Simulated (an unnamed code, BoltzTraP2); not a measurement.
## Strain and the band edges of KScS2 (invented, CuAu-ordered zincblende type)

Wanted: volume and shear deformation potentials of KScS2 (invented, CuAu-ordered zincblende type), with elastic constants from the same runs. The cell was relaxed beforehand at this level; its volume lies 14.3 % under that of the starting entry.

Calculated with the unnamed code; DFT PBE, scalar-relativistic, plane waves, PAW.

### Step 1. Set-up

It takes space group P-4m2 (No. 115, tetragonal). The conventional cell has a = 4.122 Å, b = 4.122 Å, c = 7.314 Å, α = 90.00°, β = 90.00°, γ = 90.00°. Nearest to K lie 4 S at 3.09 Å. Sc has 4 S at 2.47 Å nearest. Nearest to S lie 2 Sc at 2.47 Å and 2 K at 3.09 Å. Farther neighbours and most contacts between anions are not listed.

As a file:

```cif
data_structure
_symmetry_space_group_name_H-M 'P 1'
_symmetry_Int_Tables_number 1
_cell_length_a 4.1219
_cell_length_b 4.1219
_cell_length_c 7.3143
_cell_angle_alpha 90.000
_cell_angle_beta 90.000
_cell_angle_gamma 90.000
_cell_volume 124.27
loop_
_atom_site_label
_atom_site_type_symbol
_atom_site_fract_x
_atom_site_fract_y
_atom_site_fract_z
_atom_site_occupancy
K1 K 0.00000 0.00000 0.00000 1
Sc2 Sc 0.50000 0.50000 0.50000 1
S3 S 0.00000 0.50000 0.31409 1
S4 S 0.50000 0.00000 0.68591 1
```

### Step 2. Tight relaxation

The runs that follow take small differences, which need a base closer to rest than an ordinary relaxation gives.

File input.yaml:

```yaml
crystal:
  lattice:
    - [4.1219350788, 0.0, 0.0]
    - [0.0, 4.1219350788, 0.0]
    - [0.0, 0.0, 7.3142682879]
  atoms:
    - { symbol: K, position: [0.0, 0.0, 0.0] }
    - { symbol: Sc, position: [0.5, 0.5, 0.5] }
    - { symbol: S, position: [0.0, 0.5, 0.3140865899] }
    - { symbol: S, position: [0.5, 0.0, 0.6859134101] }
kpoints:
  mp_grid: { grid: [6, 6, 4] }
hamiltonian:
  xc: pbe
scf:
  occupations: { method: fixed }
output:
  forces: true
  stress: true
  eigenvalues: true
  write_density: true
  write_potential: true
  elf: true
  volumetric_format: npy
relax:
  adjacent_minimum: "off"
  f_tol: 0.001
  max_steps: 60
  cell: { stress_tol: 0.01 }
```

On the command line:

```
dft run input.yaml --threads 2 --pin off --max-ram 5120MiB --backend cpu --events-out ev --progress --plain --runs-dir out
```

Numbers of over 12 decimals in the logs are rounded to 6 here.

Log:

```text
Engine: dft, x86_64-unknown-linux-gnu
Pseudopotentials: kind: paw
Pseudopotential: K, paw, valence charge 9, recommended cutoff 420 eV (normal), K.paw
Pseudopotential: Sc, paw, valence charge 11, recommended cutoff 420 eV (normal), Sc.paw
Pseudopotential: S, paw, valence charge 6, recommended cutoff 420 eV (normal), S.paw
Functional definition: PBE
  parameter kappa = 0.804
[...]
F+E_penalty+E_count = -5483.95266802 eV   max|allowed force component| = 7.281e-5 eV/Å   (the final SCF, on the basis selected at the relaxed cell)
  cell:  # Å, volume = 124.1824 Å³
    - [4.118840, 0, -3.4710865988790094e-19]
    - [0, 4.118840, 0]
    - [-6.159354320089541e-19, 0, 7.319984]
  atoms:
    - { symbol: K, position: [0, 0, 0] }
    - { symbol: Sc, position: [0.5, 0.5, 0.500000] }
    - { symbol: S, position: [0, 0.5, 0.314013] }
    - { symbol: S, position: [0.5, 0, 0.685987] }
[key lines of the parts left out:]
SCF converged after 6 iterations
Free energy (F): -5483.952668 eV
Fermi energy:    2.829807 eV
P = ⅓ Tr σ = 0.0012 GPa (0.012 kbar)
```

Wall time 14 s (2 threads of Intel Xeon Platinum 8488C (Sapphire Rapids), shared host); peak memory 0.45 GiB.

Little changed from the start: no atom moved by 0.005 Å and no cell edge by 0.1 %.

Numbers from this step:

| Property | Result |
| --- | --- |
| free energy | -5483.9527 eV |
| pressure | 0.001169 GPa |
| energy per atom | -1370.9882 eV |
| volume per atom | 31.05 Å³ |
| VBM k | 0, 0, 0 |
| CBM k | -0.5, -0.5, -0.5 |
| gap on the ground-state mesh | 2.618 eV |
| direct gap on the ground-state mesh | 2.829 eV |

### Step 3. Curvature at the band edges

The curvature is taken from levels at small steps around each extremum, in 13 directions and at two step lengths.

File input.yaml:

```yaml
crystal:
  lattice:
    - [4.118840177, 0.0, 0.0]
    - [0.0, 4.118840177, 0.0]
    - [0.0, 0.0, 7.3199842285]
  atoms:
    - { symbol: K, position: [0.0, 0.0, 0.0] }
    - { symbol: Sc, position: [0.5, 0.5, 0.5] }
    - { symbol: S, position: [0.0, 0.5, 0.3140126202] }
    - { symbol: S, position: [0.5, 0.0, 0.6859873798] }
kpoints:
  mp_grid: { grid: [6, 6, 4] }
hamiltonian:
  xc: pbe
scf:
  occupations: { method: gaussian, width: 0.01 }
  n_extra_bands: 10
output:
  eigenvalues: true
  eigenstates:
    kpoints:
      - [-0.5, -0.5, -0.5]
      - [-0.49475573, -0.5, -0.5]
      - [-0.5, -0.49475573, -0.5]
      - [-0.5, -0.5, -0.490679907]
      - [-0.496291741, -0.496291741, -0.5]
      - [-0.496291741, -0.503708259, -0.5]
      - [-0.496291741, -0.5, -0.493409699]
      - [-0.496291741, -0.5, -0.506590301]
      [... 204 more points cut here ...]
checkpoint:
  read: start.run
  write: ck
  compress: false
  write_wavefunctions: false
  write_every: 100000
```

Log:

```text
Warning: checkpoint.read: basis.xc_grid differs: saved 2, current 1 (points along each axis for each point of the dense box; where the key is left out runs that use forces, runs that use the stress, dielectric runs by a finite field, finite-displacement phonons, runs of phonons.displacement_patterns under a GGA or a meta-GGA, phonons by method: dfpt, dielectric runs by the response, runs on support functions, runs on [...]
[...]
--- Band table (eV; the first three rows and the last of 30) ---
  k-point 0: bands = [... 12 lower, 1.5212, 1.6006, 2.8298, 2.8298, 6.0428, 6.1208, 6.2028, 6.6829, ... 6 higher]
  k-point 1: bands = [... 12 lower, 1.5249, 1.5249, 2.8207, 2.8207, 5.9607, 6.2034, 6.2597, 7.0321, ... 6 higher]
  k-point 2: bands = [... 12 lower, 1.5287, 1.5287, 2.8115, 2.8115, 5.9168, 6.2041, 6.3930, 7.5157, ... 6 higher]
  k-point 29: bands = [... 12 lower, 1.3772, 2.1525, 2.1525, 2.3393, 5.4480, 5.4480, 6.2634, 6.2693, ... 6 higher]
[key lines of the parts left out:]
SCF converged after 2 iterations
Free energy (F): -5483.952785 eV
Fermi energy:    4.138927 eV
```

Elapsed: 15 s, on 2 threads; peak memory 0.62 GiB.

Numbers from this step:

| Item | Value |
| --- | --- |
| free energy | -5483.9528 eV |
| gap | 2.618 eV |
| least direct gap at the extrema | 2.829 eV |

Principal masses from central differences at 0.008 and 0.03 1/Å; none where several bands meet, where no mass tensor could be fitted or where the gap at the point is too small for a parabola. Band extrema:

```csv
band,point,k1,k2,k3,valleys in the zone,degeneracy,E - E_VBM (eV),direct gap there (eV),m1 (m_e),m2 (m_e),m3 (m_e),DOS mass of one valley (m_e),conductivity mass (m_e),non-parabolicity (1/eV)
conduction,A,-0.5,-0.5,-0.5,1,2,2.618,3.109,-,-,-,-,-,-
conduction,Z,0,0,-0.5,1,1,3.087,3.105,4.3,4.86,4.86,4.66,4.66,-
valence,Γ,0,0,0,1,2,0,3.213,-,-,-,-,-,-
valence,M,-0.5,-0.5,0,1,1,-0.1981,2.829,1.05,13.6,13.6,5.79,2.72,-
```

The refined gap is 2.618 eV, within a few meV of the value on the ground-state mesh.

### Step 4. Strained cell: uniform, +0.5 %

Uniform scaling of the cell gives the volume potentials and the stiffness against it.

The cell differs from the one that the last finished run ended in (a 4.119 → 4.139 Å, b 4.119 → 4.139 Å, c 7.320 → 7.357 Å).

File input.yaml:

```yaml
crystal:
  lattice:
    - [4.1394343779, 0.0, 0.0]
    - [0.0, 4.1394343779, 0.0]
    - [0.0, 0.0, 7.3565841497]
  atoms:
    - { symbol: K, position: [0.0, 0.0, 0.0] }
    - { symbol: Sc, position: [0.5, 0.5, 0.5] }
    - { symbol: S, position: [0.0, 0.5, 0.3140126202] }
    - { symbol: S, position: [0.5, 0.0, 0.6859873798] }
kpoints:
  mp_grid: { grid: [4, 4, 4] }
hamiltonian:
  xc: pbe
scf:
  occupations: { method: gaussian, width: 0.01 }
  n_extra_bands: 8
output:
  forces: true
  stress: true
  eigenvalues: true
  eigenstates: { kpoints: [[0.5, 0.5, 0.5], [0.0, 0.0, 0.5], [0.0, 0.0, 0.0]] }
  write_potential: true
  volumetric_format: npy
relax:
  adjacent_minimum: "off"
  f_tol: 0.002
  max_steps: 30
```

Log:

```text
[...]
k-point 17: bands = [... 12 lower, 1.2830, 2.0568, 2.0568, 2.2622, 5.3379, 5.3379, 6.1189, 6.1387, ... 4 higher]
--- Relaxed structure (3 steps of the walk, 3 accepted, 0 SCFs on fresh bases) ---
  F+E_penalty+E_count = -5483.94838411 eV   max|allowed force component| = 1.083e-4 eV/Å
  atoms:
    - { symbol: K, position: [0, 0.0, 1.179027820980984e-19] }
    - { symbol: Sc, position: [0.5, 0.5, 0.5] }
    - { symbol: S, position: [0, 0.5, 0.315306] }
    - { symbol: S, position: [0.5, 0.0, 0.684694] }
[key lines of the parts left out:]
SCF converged after 5 iterations
Free energy (F): -5483.948384 eV
Fermi energy:    4.033104 eV
P = ⅓ Tr σ = -0.4522 GPa (-4.522 kbar)
```

Elapsed: 5 s, on 2 threads; peak memory 0.43 GiB; 9.6 s of CPU time.

Relaxation path:

```csv
step,energy less that of the first step (eV),largest force component (eV/Å)
1,0.0000,0.0746
2,-0.0007,0.0083
3,-0.0007,0.0001
```

The run keeps the 8 symmetry operations that it works with, so distortions that break them were not tested.

Final coordinates:

```xyz
4
Lattice="4.1394 0.0000 0.0000 0.0000 4.1394 0.0000 0.0000 0.0000 7.3566" Properties=species:S:1:pos:R:3 pbc="T T T"
K     0.0000    0.0000    0.0000
Sc    2.0697    2.0697    3.6783
S     0.0000    2.0697    2.3196
S     2.0697    0.0000    5.0370
```

A gap read on the k-mesh alone can miss the band edges.

From the run's Fermi level; bands 1 to 16 are filled. Levels at the listed points:

```csv
k1,k2,k3,band 14 (eV),band 15 (eV),band 16 (eV),band 17 (eV),band 18 (eV),band 19 (eV)
0.5,0.5,0.5,-1.976,-1.976,-1.771,1.305,1.305,2.086
0,0,0.5,-2.606,-1.321,-1.321,1.766,2.037,2.233
0,0,0,-2.524,-1.305,-1.305,1.873,1.953,2.036
```

The pressure is -0.45 GPa.

### Step 5. Strained cell: uniform, -0.5 %

The same strain reversed: the difference of the two runs gives the linear term.

The cell differs from the one that the last finished run ended in (a 4.139 → 4.098 Å, b 4.139 → 4.098 Å, c 7.357 → 7.283 Å).

input.yaml: that of step 4 with these lines changed.

```diff
@@ -2,5 +2,5 @@
   lattice:
-    - [4.1394343779, 0.0, 0.0]
-    - [0.0, 4.1394343779, 0.0]
-    - [0.0, 0.0, 7.3565841497]
+    - [4.0982459761, 0.0, 0.0]
+    - [0.0, 4.0982459761, 0.0]
+    - [0.0, 0.0, 7.2833843074]
   atoms:
```

Log:

```text
[...]
Crystal: 4 atoms, lattice volume = 122.329 Å³
Basis set: ecut = 420 eV, 2393 PW (Γ), exchange–correlation on 60×60×100 points (8 copies of the dense FFT grid, shifted against one another)
Bands: 24, of which v1, the nominal top of the filled ones, is band 16 counted from 1 (15 counted from 0)
Symmetry: 8 space group operations
[...]
k-point 17: bands = [... 12 lower, 1.4753, 2.2523, 2.2523, 2.4199, 5.5612, 5.5612, 6.3921, 6.4249, ... 4 higher]
--- Relaxed structure (3 steps of the walk, 3 accepted, 0 SCFs on fresh bases) ---
  F+E_penalty+E_count = -5483.94819833 eV   max|allowed force component| = 1.377e-5 eV/Å
  atoms:
    - { symbol: K, position: [0, 0.0, 0] }
    - { symbol: Sc, position: [0.5, 0.5, 0.500000] }
    - { symbol: S, position: [0, 0.5, 0.312674] }
    - { symbol: S, position: [0.5, 0.0, 0.687326] }
[key lines of the parts left out:]
SCF converged after 5 iterations
Free energy (F): -5483.948198 eV
Fermi energy:    4.248450 eV
P = ⅓ Tr σ = 0.4941 GPa (4.941 kbar)
```

The job ended after 4.9 s (2 threads; peak memory 0.43 GiB).

Relaxation path:

```csv
step,energy less that of the first step (eV),largest force component (eV/Å)
1,0.0000,0.0818
2,-0.0008,0.0084
3,-0.0008,0.0000
```

Forces are held to the 8 operations that the run works with; a distortion that breaks them can't arise in this run.

The relaxed structure:

```xyz
4
Lattice="4.0982 0.0000 0.0000 0.0000 4.0982 0.0000 0.0000 0.0000 7.2834" Properties=species:S:1:pos:R:3 pbc="T T T"
K     0.0000    0.0000    0.0000
Sc    2.0491    2.0491    3.6417
S     0.0000    2.0491    2.2773
S     2.0491    0.0000    5.0061
```

From the run's Fermi level; bands 1 to 16 are filled. Levels at the listed points:

```csv
k1,k2,k3,band 14 (eV),band 15 (eV),band 16 (eV),band 17 (eV),band 18 (eV),band 19 (eV)
0.5,0.5,0.5,-1.996,-1.996,-1.829,1.313,1.313,2.144
0,0,0.5,-2.614,-1.333,-1.333,1.788,2.093,2.272
0,0,0,-2.552,-1.313,-1.313,1.928,2.018,2.092
```

The pressure is 0.49 GPa.

### Step 6. Strained cell: along x, +0.5 %

A stretch along x gives the potentials and stresses for that axis.

The cell differs from the one that the last finished run ended in (a 4.098 → 4.139 Å, b 4.098 → 4.119 Å, c 7.283 → 7.320 Å).

input.yaml: that of step 5 with these lines changed.

```diff
@@ -2,5 +2,5 @@
   lattice:
-    - [4.0982459761, 0.0, 0.0]
-    - [0.0, 4.0982459761, 0.0]
-    - [0.0, 0.0, 7.2833843074]
+    - [4.1394343779, 0.0, 0.0]
+    - [0.0, 4.118840177, 0.0]
+    - [0.0, 0.0, 7.3199842285]
   atoms:
```

Log:

```text
[...]
Crystal: 4 atoms, lattice volume = 124.803 Å³
Basis set: ecut = 420 eV, 2413 PW (Γ), exchange–correlation on 60×60×100 points (8 copies of the dense FFT grid, shifted against one another)
Bands: 24, of which v1, the nominal top of the filled ones, is band 16 counted from 1 (15 counted from 0)
Symmetry: 4 space group operations
[...]
k-point 26: bands = [... 12 lower, 1.3424, 2.1124, 2.1301, 2.3151, 5.4051, 5.4100, 6.2021, 6.2234, ... 4 higher]
--- Relaxed structure (5 steps of the walk, 4 accepted, 0 SCFs on fresh bases) ---
  F+E_penalty+E_count = -5483.95057816 eV   max|allowed force component| = 5.303e-5 eV/Å
  atoms:
    - { symbol: K, position: [0, 0, -0.000327131] }
    - { symbol: Sc, position: [0.500000, 0.5, 0.499608] }
    - { symbol: S, position: [0, 0.5, 0.314836] }
    - { symbol: S, position: [0.500000, 0, 0.685883] }
[key lines of the parts left out:]
SCF converged after 5 iterations
Free energy (F): -5483.950578 eV
Fermi energy:    4.106840 eV
P = ⅓ Tr σ = -0.1420 GPa (-1.420 kbar)
```

It took 11 s on 2 threads; peak memory 0.44 GiB.

The steps of the relaxation:

```csv
step,energy less that of the first step (eV),largest force component (eV/Å)
1,0.0000,0.0598
2,-0.0002,0.0108
3,-0.0003,0.0025
4,-0.0003,0.0064
5,-0.0003,0.0001
```

Relaxation step 4 was tried and not accepted.

Forces are held to the 4 operations that the run works with; a distortion that breaks them can't arise in this run.

The relaxed structure:

```cif
data_structure
_symmetry_space_group_name_H-M 'P 1'
_symmetry_Int_Tables_number 1
_cell_length_a 4.1394
_cell_length_b 4.1188
_cell_length_c 7.3200
_cell_angle_alpha 90.000
_cell_angle_beta 90.000
_cell_angle_gamma 90.000
_cell_volume 124.80
loop_
_atom_site_label
_atom_site_type_symbol
_atom_site_fract_x
_atom_site_fract_y
_atom_site_fract_z
_atom_site_occupancy
K1 K 0.00000 0.00000 0.99967 1
Sc2 Sc 0.50000 0.50000 0.49961 1
S3 S 0.00000 0.50000 0.31484 1
S4 S 0.50000 0.00000 0.68588 1
```

From the run's Fermi level; bands 1 to 16 are filled. Levels at the listed points:

```csv
k1,k2,k3,band 14 (eV),band 15 (eV),band 16 (eV),band 17 (eV),band 18 (eV),band 19 (eV)
0.5,0.5,0.5,-1.994,-1.977,-1.792,1.298,1.303,2.095
0,0,0.5,-2.611,-1.352,-1.316,1.768,2.047,2.254
0,0,0,-2.536,-1.334,-1.298,1.887,1.976,2.045
```

### Step 7. Strained cell: along x, -0.5 %

The same strain reversed: the difference of the two runs gives the linear term.

The cell differs from the one that the last finished run ended in (a 4.139 → 4.098 Å).

input.yaml: that of step 6 with these lines changed.

```diff
@@ -2,3 +2,3 @@
   lattice:
-    - [4.1394343779, 0.0, 0.0]
+    - [4.0982459761, 0.0, 0.0]
     - [0.0, 4.118840177, 0.0]
```

Log:

```text
[...]
Crystal: 4 atoms, lattice volume = 123.561 Å³
Basis set: ecut = 420 eV, 2397 PW (Γ), exchange–correlation on 60×60×100 points (8 copies of the dense FFT grid, shifted against one another)
Bands: 24, of which v1, the nominal top of the filled ones, is band 16 counted from 1 (15 counted from 0)
Symmetry: 4 space group operations
[...]
--- Relaxed structure (4 steps of the walk, 4 accepted, 0 SCFs on fresh bases) ---
  F+E_penalty+E_count = -5483.95052900 eV   max|allowed force component| = 4.500e-5 eV/Å
  atoms:
    - { symbol: K, position: [0, 0.0, 0.000329787] }
    - { symbol: Sc, position: [0.5, 0.5, 0.500392] }
    - { symbol: S, position: [-2.631033213227912e-19, 0.5, 0.313128] }
    - { symbol: S, position: [0.5, 0.0, 0.686150] }
[key lines of the parts left out:]
SCF converged after 4 iterations
Free energy (F): -5483.950529 eV
Fermi energy:    4.188229 eV
P = ⅓ Tr σ = 0.1530 GPa (1.530 kbar)
```

Wall time 8.9 s (2 threads); peak memory 0.43 GiB.

Relaxation path:

```csv
step,energy less that of the first step (eV),largest force component (eV/Å)
1,0.0000,0.0664
2,-0.0003,0.0108
3,-0.0003,0.0025
4,-0.0003,0.0000
```

The run keeps the 4 symmetry operations that it works with, so distortions that break them were not tested.

The relaxed structure:

```
K Sc S
1.0
     4.09825    0.00000    0.00000
     0.00000    4.11884    0.00000
     0.00000    0.00000    7.31998
K Sc S
1 1 2
Direct
  0.00000 0.00000 0.00033
  0.50000 0.50000 0.50039
  0.00000 0.50000 0.31313
  0.50000 0.00000 0.68615
```

From the run's Fermi level; bands 1 to 16 are filled. Levels at the listed points:

```csv
k1,k2,k3,band 14 (eV),band 15 (eV),band 16 (eV),band 17 (eV),band 18 (eV),band 19 (eV)
0.5,0.5,0.5,-2.012,-1.994,-1.823,1.299,1.304,2.119
0,0,0.5,-2.612,-1.354,-1.318,1.77,2.067,2.238
0,0,0,-2.555,-1.335,-1.299,1.903,1.972,2.066
```

First to last step the energy falls by 0.000 eV; the largest move, 0.006 Å, is that of S3.

[end of part 1 of 2]

[Launcher and loader lines and one remark on files are left out of these logs.]

[Logs are printed without paths, hosts, clocks, repeated set-up lines and the standing remarks that a program may print on its own settings, such as how far it seeks lower states.]

[Hosts, paths, dates, database ids (printed as entryN), source tags and the programs' standing remarks are cut or masked in the printed files.]
